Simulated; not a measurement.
# Simulated STM of Ir(110)-(3x1)-Mn surface alloy, part 3 of 3

Aim: Tersoff-Hamann images and vacuum spectra of Ir(110)-(3x1)-Mn surface alloy.

Plane-wave DFT, PBE, built-in PAW (the session's first sound run).

So far, work function, upper face (eV): step 2 (relaxing the slab) 4.61.

**3. Band densities for the images (continued)**

Level of this step: plane-wave DFT, PBE, built-in PAW; Tersoff-Hamann images.

Projected DOS per atom over height of the atomic layer and energy from the Fermi level. Layers: Ir3 Ir3 Ir3 Ir3 MnIr2 from below.

Values in states/eV, 22 rows by 5 columns, each cell a mean:
```
0.18 0.20 0.24 0.23 0.22
0.18 0.20 0.20 0.24 0.23
0.22 0.27 0.22 0.26 0.30
0.27 0.33 0.22 0.32 0.35
0.29 0.36 0.23 0.40 0.55
0.31 0.36 0.41 0.59 2.10
0.45 0.59 0.58 0.65 0.87
1.27 1.32 1.33 1.00 0.92
1.66 1.21 1.30 0.98 1.26
1.77 1.36 1.14 1.22 1.50
1.64 1.12 0.80 1.07 1.15
1.58 1.06 1.01 1.25 1.25
1.88 1.15 1.29 1.26 1.58
1.66 0.87 1.03 1.02 1.65
1.84 0.75 0.91 0.91 1.68
1.45 0.89 0.84 1.10 1.43
1.76 1.36 1.35 1.48 1.74
1.71 1.50 1.57 1.42 1.37
1.36 1.14 1.22 1.34 1.11
1.26 1.39 0.96 1.39 1.13
1.10 1.43 1.02 1.36 1.19
1.02 1.39 1.00 1.33 1.03
```
Columns: height of the atomic layer (Å) from 8.5 to 13.8 (not evenly spaced); rows upwards: energy from the Fermi level (eV) from -4.97 to 3.92.

Spin density in the cb plane at fractional x = 0.000, with atoms of Ir and Mn within 0.2 Å of it.

Ten even steps from '0' (-0.2 e/Å³) to '9' (4.5 e/Å³), each cell a mean:
```
00000000000000000000000000000000000000000000
00000000000000000000000000000000000000000000
00000000000000000000000000000000000000000000
00000000000000000000000000000000000000000000
00000000000000000000000000000000000000000000
00000000000000000000001221000000000000000000
00000000000000000000002883000000000000000000
00000000000000000000003993000000000000000000
00000000000000000000001221000000000000000000
00000000000000000000000000000000000000000000
00000000000000000000000000000000000000000000
00000000000000000000000000000000000000000000
00000000000000000000000000000000000000000000
00000000000000000000000000000000000000000000
00000000000000000000000000000000000000000000
00000000000000000000000000000000000000000000
00000000000000000000000000000000000000000000
00000000000000000000000000000000000000000000
00000000000000000000000000000000000000000000
00000000000000000000000000000000000000000000
00000000000000000000000000000000000000000000
00000000000000000000000000000000000000000000
```
Columns run along c (16.0 Å, from fractional 0.23 to 0.93 of the cell), rows up along b (8.1 Å). Atoms in or near the plane, at fractional coordinates: Ir at (0.37, 0.00), Ir at (0.37, 0.33), Ir at (0.37, 0.67), Ir at (0.49, 0.00), Ir at (0.49, 0.33), Ir at (0.49, 0.67), Ir at (0.61, 0.00), Ir at (0.61, 0.33), Mn at (0.61, 0.67).

Band density in the cb plane at fractional x = 0.000, with atoms of Ir and Mn within 0.2 Å of it.

Values in units of 1e-2 Å⁻³, 12 rows by 16 columns, each cell a mean:
```
0.0 0.1 1.2 4.3 0.7 2.2 1.9 0.4 3.1 2.2 0.2 0.0 0.0 0.0 0.0 0.0
0.0 0.1 0.4 0.8 0.2 0.4 0.4 0.1 0.6 0.6 0.1 0.0 0.0 0.0 0.0 0.0
0.0 0.1 0.9 1.3 0.3 0.8 1.0 0.2 0.5 0.3 0.1 0.0 0.0 0.0 0.0 0.0
0.0 0.2 2.2 5.1 1.1 2.5 3.2 0.4 5.6 1.3 0.1 0.0 0.0 0.0 0.0 0.0
0.0 0.2 2.0 4.1 0.9 2.2 2.8 0.4 3.7 1.0 0.1 0.0 0.0 0.0 0.0 0.0
0.0 0.1 0.5 0.6 0.1 0.4 0.5 0.1 0.3 0.3 0.1 0.0 0.0 0.0 0.0 0.0
0.0 0.1 0.6 1.7 0.3 0.7 0.7 0.1 1.1 1.0 0.1 0.0 0.0 0.0 0.0 0.0
0.0 0.1 1.3 4.6 0.8 2.4 2.2 0.4 4.2 2.4 0.2 0.0 0.0 0.0 0.0 0.0
0.0 0.1 1.6 4.1 0.5 1.7 2.3 0.4 3.7 1.9 0.2 0.0 0.0 0.0 0.0 0.0
0.0 0.1 0.5 0.8 0.1 0.3 0.4 0.1 0.5 0.4 0.1 0.0 0.0 0.0 0.0 0.0
0.0 0.1 0.8 1.7 0.2 0.7 0.8 0.2 1.2 0.7 0.1 0.0 0.0 0.0 0.0 0.0
0.0 0.2 1.6 4.4 0.6 1.9 2.6 0.5 4.6 2.2 0.2 0.0 0.0 0.0 0.0 0.0
```
Columns run along c (16.0 Å, from fractional 0.23 to 0.93 of the cell), rows up along b (8.1 Å). Atoms in or near the plane, at fractional coordinates: Ir at (0.37, 0.00), Ir at (0.37, 0.33), Ir at (0.37, 0.67), Ir at (0.49, 0.00), Ir at (0.49, 0.33), Ir at (0.49, 0.67), Ir at (0.61, 0.00), Ir at (0.61, 0.33), Mn at (0.61, 0.67).

Band density in the cb plane at fractional x = 0.000, with atoms of Ir and Mn within 0.2 Å of it.

Ten steps, logarithmic in the rise over the least value, from '0' (0.00 Å⁻³) to '9' (0.51 Å⁻³), each cell a mean:
```
00001246778622576763147777532100000000000000
00001235677521466653135666431000000000000000
00001123444311233331113444321000000000000000
00001122233210122221012233211000000000000000
00001234554311244432112333211000000000000000
00012356777521466664224775321000000000000000
00012467888742577775337997421000000000000000
00012467888742577775337997421000000000000000
00012356777532466764225775321000000000000000
00001234555311245442112443211000000000000000
00001122333210122221012232211000000000000000
00001123344311233321013444321000000000000000
00001235667521465652135666431000000000000000
00001246778622576763147777531000000000000000
00001245787522467653147877532100000000000000
00001247877521476763147777531000000000000000
00001235665411355542125665421000000000000000
00000123333210123321012333221000000000000000
00000123333210123221012332221000000000000000
00001235665411355542125655421000000000000000
00001246877521476763147777531000000000000000
00001246787522467653147877532100000000000000
```
Columns run along c (16.0 Å, from fractional 0.23 to 0.93 of the cell), rows up along b (8.1 Å). Atoms in or near the plane, at fractional coordinates: Ir at (0.37, 0.00), Ir at (0.37, 0.33), Ir at (0.37, 0.67), Ir at (0.49, 0.00), Ir at (0.49, 0.33), Ir at (0.49, 0.67), Ir at (0.61, 0.00), Ir at (0.61, 0.33), Mn at (0.61, 0.67).

By hand: a state at energy E under a flat barrier decays with κ = 0.512 √(barrier in eV) Å⁻¹. For the window at +0.1 V the mean barrier is 4.59 − (+0.05) = 4.54 eV, so κ = 1.09 Å⁻¹ for states at the zone centre; the fit gives 1.11 Å⁻¹. It is larger, as for states with momentum along the surface, which decay faster.

Over the biases and setpoints the corrugation runs from 0.27 to 0.89 Å.

**4. A changed input**

A run with a changed input: it repeats the earlier run that gave the images with kpoints.mp_grid.grid from [16, 8, 1] to [4, 2, 1]; its output block differs too.

File input.yaml:

```yaml
crystal:
  lattice:
    - [3.84, 0.0, 0.0]
    - [0.0, 8.1458701193, 0.0]
    - [0.0, 0.0, 22.7305800795]
  atoms:
    - { symbol: Ir, position: [0.0, 1.7e-09, 0.3739455821] }
    - { symbol: Ir, position: [0.0, 0.3333333317, 0.3739455821] }
    - { symbol: Ir, position: [0.0, 0.6666666667, 0.3739455821] }
    - { symbol: Ir, position: [0.5, 0.1666666667, 0.4336732712] }
    - { symbol: Ir, position: [0.5, 0.5000000017, 0.4336732712] }
    - { symbol: Ir, position: [0.5, 0.8333333317, 0.4336732712] }
    - { symbol: Ir, position: [0.0, -9.85296e-05, 0.4905580142] }
    - { symbol: Ir, position: [0.0, 0.3334318629, 0.4905580142] }
    - { symbol: Ir, position: [0.0, 0.6666666667, 0.4925398982] }
    - { symbol: Ir, position: [0.5, 0.1666666667, 0.5581610855] }
    - { symbol: Ir, position: [0.5, 0.5029051969, 0.5573484078] }
    - { symbol: Ir, position: [0.5, 0.8304281364, 0.5573484078] }
    - { symbol: Ir, position: [0.0, 0.0014622388, 0.6069858675] }
    - { symbol: Ir, position: [0.0, 0.3318710945, 0.6069858675] }
    - { symbol: Mn, position: [0.0, 0.6666666667, 0.6068531847], spin: 3.5 }
magnetization:
  spin_polarized: true
kpoints:
  mp_grid: { grid: [4, 2, 1] }
hamiltonian:
  xc: pbe
scf:
  occupations: { method: fermi_dirac, width: 0.05 }
  convergence: { dr2_threshold: 1.0e-09 }
  n_extra_bands: 30
efield:
  axis: 3
  dipole_correction: true
  ramp_position: 0.97
  ramp_width: 0.06
output:
  band_densities: [{ e_range: [-0.5, 0] }, { e_range: [0, 0.5] }]
  write_potential: true
  write_density: true
  volumetric_format: npy
```

Command:

```console
> dft run input.yaml --threads 4 --pin off --max-ram 12288MiB --backend cpu --events-out ev --progress --plain --runs-dir out
```

Numbers of over 12 decimals in the logs are rounded to 6 here.

Log:

```text
[...]
Crystal: 15 atoms, lattice volume = 711.016 Å³
Basis set: ecut = 420 eV, 13933 PW (Γ)
Bands: 157, of which v1, the nominal top of the filled ones, is band 127 counted from 1 (126 counted from 0)
Symmetry: 4 space group operations
k-points: 6 of 8
[...]
Starting moments: Σ|m| = 3.5 μB on 1 of 15 sites
[...]
SCF iter   1: F=—  HF=-170985.247268 eV  |F-HF|=—  |Δ(HF+E_count)|=         —  Δρ=1.48e-2 (↑1.48e-2 ↓1.48e-2)  dr2=1.47e1  dr2_m=9.19e-2  M=2.689 μB ∫|m|=4.170 μB  β_m=1.00  ethr=3.10e-3  p=-0.000 e·Å  D=-2.66e-6 V/Å  ΔV_dip=0.00 eV  dr2_dipole=2.08e-1  V_vac-E_F(+/−)=6.61/6.61 eV  ⟨swp⟩=7.5  Hψ=7989  notcnv=0  defer=46
[...]
SCF iter  17: F=-170982.664361 eV  HF=-170982.664361 eV  |F-HF|=3.20e-10  |Δ(HF+E_count)|=  2.91e-11  Δρ=1.59e-7 (↑1.45e-7 ↓1.59e-7)  dr2=6.43e-10  dr2_m=6.03e-11  M=1.055 μB ∫|m|=6.096 μB  ethr=1.00e-12  p=0.045 e·Å  D=1.13e-2 V/Å  ΔV_dip=-0.26 eV  dr2_dipole=5.57e-11  V_vac-E_F(+/−)=4.58/4.83 eV  ⟨swp⟩=13.3  Hψ=7800  notcnv=0
SCF 1 converged in 17 iterations: F = -170982.664361 eV  dr2 = 6.43e-10
[...]
SCF converged after 17 iterations
Magnetization: 1.0552 μB (127.0276 up, 125.9724 down)
Absolute magnetization: 6.1019 μB (∫|ρ↑−ρ↓|, with the PAW one-centre terms)
[...]
Per-site moments (μB) at R_I (Å): [(-0.107633, 1.093401), (-0.107633, 1.093401), (-0.445996, 1.111984), (-0.048204, 1.107137), (-0.135321, 1.106802), (-0.135321, 1.106802), (-0.035109, 1.091683), (-0.035109, 1.091683), (-0.148013, 1.071843), (-0.136832, 1.070045), (-0.152837, 1.070288), (-0.152837, 1.070288), (-0.244605, 1.070045), (-0.244605, 1.070045), (3.256134, 1.070288)]
Free energy (F): -170982.664361 eV
[...]
Internal energy: -170982.484812 eV  (E = F + TS)
E sigma→0 (E₀):  -170982.574586 eV
Entropy (-TS):   -0.179549 eV (-11.970 meV/atom)
Fermi energy:    4.147560 eV
Dipole field:    D = 0.011351 V/Å  (p = 0.044601 e·Å, saw-weighted, corrected)
Work function:   Φ+ = 4.5757 eV   Φ− = 4.8337 eV
[...]
--- Band table (eV; the first three rows and the last of 12) ---
  k-point 0 ↑: bands = [... 123 lower, 3.9150, 3.9593, 4.1105, 4.2720, 4.2787, 4.3084, 4.3261, 4.5617, ... 26 higher]
  k-point 1 ↑: bands = [... 123 lower, 3.7970, 3.8566, 3.9471, 4.1512, 4.2710, 4.3066, 4.3107, 4.3381, ... 26 higher]
  k-point 2 ↑: bands = [... 123 lower, 3.7088, 3.8227, 3.9101, 4.1472, 4.2327, 4.2378, 4.2470, 4.3423, ... 26 higher]
  k-point 5 ↓: bands = [... 123 lower, 3.7723, 3.8930, 4.1176, 4.1730, 4.3835, 4.4051, 4.4951, 4.8021, ... 26 higher]
--- Band densities, each state counted as filled ---
  window                                       electrons  max residual (eV)  cut levels
  e_range: [-0.5, 0]                 4.125000 + 5.250000             2.1e-6           0
  e_range: [0, 0.5]                  6.125000 + 4.125000             1.0e-5           0
```

Run time: 83 s. Hardware: 4 threads of Intel Xeon Platinum 8375C at 2.90GHz (Ice Lake), shared host; peak memory 3 GiB; 4.9 min of CPU time.

```csv
quantity,this run,earlier run,difference
"work function, upper face (eV)",4.576,4.589,-0.014
"work function, lower face (eV)",4.834,4.845,-0.011
dipole along the normal (e·Å),0.04460,0.04414,4.6e-4
total moment (μB),1.055,1.938,-0.88
decay constant at -0.5 V (Å⁻¹),1.200,1.184,0.017
"corrugation at -0.5 V, setpoint from 3 Å (Å)",0.6107,0.5965,0.014
"corrugation at -0.5 V, setpoint from 3 Å, polarised tip (Å)",0.5912,0.5565,0.035
decay constant at +0.5 V (Å⁻¹),1.098,1.092,0.0058
"corrugation at +0.5 V, setpoint from 3 Å (Å)",0.8117,0.8872,-0.075
```

What moves beyond 0.01 in its unit (for the dipole 0.5 % and 5e-5 e·Å, for corrugations under 0.1 Å a tenth of their size): total moment (-0.883 μB), corrugation at +0.5 V, setpoint from 3 Å (-0.0755 Å), corrugation at -0.5 V, setpoint from 3 Å, polarised tip (+0.0347 Å), dipole along the normal (+0.000458 e·Å) and decay constant at -0.5 V (+0.0167 Å⁻¹), among others.

The change shows in the results, which are not taken further.

**5. Varying the input**

Another changed input: it repeats the earlier run that gave the images with scf.occupations.method from fermi_dirac to gaussian and scf.occupations.width from 0.05 to 0.3; its output block differs too.

input.yaml: that of step 4 with these lines changed.

```diff
@@ -24,3 +24,3 @@
 kpoints:
-  mp_grid: { grid: [4, 2, 1] }
+  mp_grid: { grid: [16, 8, 1] }
 hamiltonian:
@@ -28,3 +28,3 @@
 scf:
-  occupations: { method: fermi_dirac, width: 0.05 }
+  occupations: { method: gaussian, width: 0.3 }
   convergence: { dr2_threshold: 1.0e-09 }
```

Log:

```text
[...]
Crystal: 15 atoms, lattice volume = 711.016 Å³
Basis set: ecut = 420 eV, 13933 PW (Γ)
Bands: 157, of which v1, the nominal top of the filled ones, is band 127 counted from 1 (126 counted from 0)
Symmetry: 4 space group operations
k-points: 45 of 128
[...]
Starting moments: Σ|m| = 3.5 μB on 1 of 15 sites
[...]
SCF iter   1: F=—  HF=-170985.626396 eV  |F-HF|=—  |Δ(HF+E_count)|=         —  Δρ=1.48e-2 (↑1.45e-2 ↓1.48e-2)  dr2=1.47e1  dr2_m=8.05e-2  M=2.848 μB ∫|m|=4.047 μB  β_m=1.00  ethr=3.10e-3  p=-0.000 e·Å  D=-2.66e-6 V/Å  ΔV_dip=0.00 eV  dr2_dipole=2.93e-1  V_vac-E_F(+/−)=6.60/6.60 eV  ⟨swp⟩=8.3  Hψ=62945  notcnv=0
[...]
SCF iter  18: F=-170983.051532 eV  HF=-170983.051532 eV  |F-HF|=2.62e-10  |Δ(HF+E_count)|=   1.31e-9  Δρ=9.90e-8 (↑8.34e-8 ↓9.90e-8)  dr2=1.13e-10  dr2_m=4.02e-11  M=2.286 μB ∫|m|=5.019 μB  ethr=1.00e-12  p=0.045 e·Å  D=1.15e-2 V/Å  ΔV_dip=-0.26 eV  dr2_dipole=1.95e-12  V_vac-E_F(+/−)=4.63/4.89 eV  ⟨swp⟩=13.5  Hψ=45288  notcnv=0
SCF 1 converged in 18 iterations: F = -170983.051532 eV  dr2 = 1.13e-10
[...]
SCF converged after 18 iterations
Magnetization: 2.2859 μB (127.6429 up, 125.3571 down)
Absolute magnetization: 5.0287 μB (∫|ρ↑−ρ↓|, with the PAW one-centre terms)
[...]
Per-site moments (μB) at R_I (Å): [(-0.00567, 1.093401), (-0.00567, 1.093401), (-0.247544, 1.111984), (0.057868, 1.107137), (-0.043330, 1.106802), (-0.043330, 1.106802), (-0.022883, 1.091683), (-0.022883, 1.091683), (-0.095566, 1.071843), (-0.095925, 1.070045), (-0.113301, 1.070288), (-0.113301, 1.070288), (-0.150934, 1.070045), (-0.150934, 1.070045), (3.260664, 1.070288)]
Free energy (F): -170983.051532 eV
[...]
Internal energy: -170982.114305 eV  (E = F + TS)
E sigma→0 (E₀):  -170982.582919 eV
Entropy (-TS):   -0.937227 eV (-62.482 meV/atom)
Fermi energy:    4.107448 eV
Dipole field:    D = 0.011487 V/Å  (p = 0.045137 e·Å, saw-weighted, corrected)
Work function:   Φ+ = 4.6316 eV   Φ− = 4.8928 eV
[...]
--- Band table (eV; the first three rows and the last of 90) ---
  k-point 0 ↑: bands = [... 123 lower, 3.8413, 3.8876, 4.0224, 4.2033, 4.2251, 4.2463, 4.2555, 4.4625, ... 26 higher]
  k-point 1 ↑: bands = [... 123 lower, 3.7525, 4.0106, 4.0800, 4.1207, 4.1454, 4.2576, 4.2640, 4.2708, ... 26 higher]
  k-point 2 ↑: bands = [... 123 lower, 3.8113, 3.9702, 4.0082, 4.0835, 4.1592, 4.2578, 4.2784, 4.3550, ... 26 higher]
  k-point 44 ↓: bands = [... 123 lower, 3.7897, 3.9040, 4.1218, 4.1685, 4.3941, 4.4030, 4.5028, 4.8024, ... 26 higher]
--- Band densities, each state counted as filled ---
  window                                       electrons  max residual (eV)  cut levels
  e_range: [-0.5, 0]                 4.648438 + 4.953125             4.2e-6           0
  e_range: [0, 0.5]                  5.507812 + 4.843750             2.3e-5           0
```

It took 12 min on 4 threads; peak memory 9.4 GiB.

```csv
quantity,this run,earlier run,difference
"work function, upper face (eV)",4.632,4.589,0.042
"work function, lower face (eV)",4.893,4.845,0.048
dipole along the normal (e·Å),0.04514,0.04414,9.9e-4
total moment (μB),2.286,1.938,0.35
decay constant at -0.5 V (Å⁻¹),1.189,1.184,0.0052
"corrugation at -0.5 V, setpoint from 3 Å (Å)",0.5834,0.5965,-0.013
"corrugation at -0.5 V, setpoint from 3 Å, polarised tip (Å)",0.5427,0.5565,-0.014
decay constant at +0.5 V (Å⁻¹),1.094,1.092,0.0026
"corrugation at +0.5 V, setpoint from 3 Å (Å)",0.8624,0.8872,-0.025
```

What moves beyond 0.01 in its unit (for the dipole 0.5 % and 5e-5 e·Å, for corrugations under 0.1 Å a tenth of their size): total moment (+0.348 μB), work function, lower face (+0.048 eV), dipole along the normal (+0.000993 e·Å), work function, upper face (+0.0422 eV) and corrugation at +0.5 V, setpoint from 3 Å (-0.0248 Å), among others.

The change shows in the results, which are not taken further.

**6. Results**

| Property | Result |
| --- | --- |
| work function | 4.59 eV |
| filled states, sample bias -0.1 V, setpoint the mean density at 3 Å | corrugation 0.66 Å, highest over Ir |
| filled states, sample bias -0.1 V, setpoint the mean density at 4.5 Å | corrugation 0.30 Å, highest over Ir |
| filled states, sample bias -0.5 V, setpoint the mean density at 3 Å | corrugation 0.60 Å, highest over Ir |
| filled states, sample bias -0.5 V, setpoint the mean density at 4.5 Å | corrugation 0.30 Å, highest over Ir |
| filled states, sample bias -1 V, setpoint the mean density at 3 Å | corrugation 0.55 Å, highest over Ir |
| filled states, sample bias -1 V, setpoint the mean density at 4.5 Å | corrugation 0.27 Å, highest over Ir |
| empty states, sample bias +0.1 V, setpoint the mean density at 3 Å | corrugation 0.69 Å, highest over Ir |
| empty states, sample bias +0.1 V, setpoint the mean density at 4.5 Å | corrugation 0.33 Å, highest over Ir |
| empty states, sample bias +0.5 V, setpoint the mean density at 3 Å | corrugation 0.89 Å, highest over Ir |
| empty states, sample bias +0.5 V, setpoint the mean density at 4.5 Å | corrugation 0.43 Å, highest 1.4 Å off the nearest upper atom (Ir) |
| empty states, sample bias +1 V, setpoint the mean density at 3 Å | corrugation 0.88 Å, highest over Ir |
| empty states, sample bias +1 V, setpoint the mean density at 4.5 Å | corrugation 0.42 Å, highest over Ir |

**Reading.** The bright spots lie over Ir in the filled states and over Ir or, by bias and height, over a site between the upper atoms in the empty states, with corrugations from 0.27 to 0.89 Å. Between 3 and 5 Å the density falls as exp(−2κz) with κ from 1.09 to 1.21 Å⁻¹, so the current drops by a factor of 8.9 to 11 per ångström. A spin-polarised tip changes the corrugation; over all biases run the largest change is from 0.89 to 0.79 Å. Windows of 0.1 eV or less hold few states of the mesh, so their images are sensitive to sampling. The Tersoff-Hamann model takes an s-wave tip and leaves out forces between tip and sample. The in-plane cell was held at the value typed in, not relaxed. The magnetic order is the one reached from the typed start; other orders were not compared. Spin-orbit coupling is left out, which matters for the bands of elements this heavy.

[Logs are printed without paths, hosts, clocks, repeated set-up lines and the standing remarks that a program may print on its own settings, such as how far it seeks lower states.]

[Hosts, paths, dates, database ids (printed as entryN), source tags and the programs' standing remarks are cut or masked in the printed files.]
